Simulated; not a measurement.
Entries from a set of simulations; values are calculated unless marked as measured.

**Structural relaxation of twisted fluorographene monolayer on bilayer, 27.80° (156 atoms)**

The cell holds 156 atoms: 78 C and 78 F. Cell: a = 9.374 Å, b = 9.374 Å, c = 31.440 Å, α = 90.0°, β = 90.0°, γ = 120.0°. It derives from CF (fluorographene). fluorographene (a = 2.6 A) under fluorographene (a = 2.6 A), monolayer on bilayer, commensurate cell of 13 unit cells a layer, twist 27.80 deg; facing atoms 2.85, 2.87 A apart; 16 A of vacuum; flat layers, displaced by a Gaussian of 0.01 A; then relaxed. Regions: layer 1, 52 atoms (26 C and 26 F); layer 2, 52 atoms (26 C and 26 F); layer 3, 52 atoms (26 C and 26 F). Vacuum lies along c.

* method: Kohn-Sham DFT, RPBE+D3(BJ), PAW (set soft_2), plane waves
* program: unnamed code
* settings of one run: cutoff 420 eV, 1×1×1 k-mesh, fixed occupations, threads 4, repeats 1×1×1
* cost: 3 runs, 3.9 min in all on 4 threads of AMD EPYC 7R43, shared host (the runs of this entry)
* notes: One k-point samples the zone, so gaps and level spacings can miss the band edges.
* energy change in the relaxation: -4.759 meV/atom
* r.m.s. displacement: 0.02 Å
* largest displacement: 0.044 Å
* free energy per atom: -530.9958 eV/atom
* r.m.s. force component: 0.00482 eV/Å
* spacing of highest filled and lowest empty level: 3.127 eV
* potential in mid-vacuum, over the Fermi level: 7.58 eV
* wall time of the 3 DFT runs: 3.9 min

Relaxation lowers the energy by 4.76 meV/atom and moves atoms by 0.02 Å r.m.s.; the r.m.s. force component goes from 0.40 to 0.0048 eV/Å, and the gap from 3.04 to 3.13 eV. By the final cutoffs no bond was broken or made. The r.m.s. move is of the size of the random displacements put into the start (0.017 Å r.m.s. in three dimensions). First to last step the energy falls by 0.742 eV; the largest move, 0.044 Å, is that of C37.

[Hosts, paths, dates, database ids (printed as entryN), source tags and the programs' standing remarks are cut or masked in the printed files.]
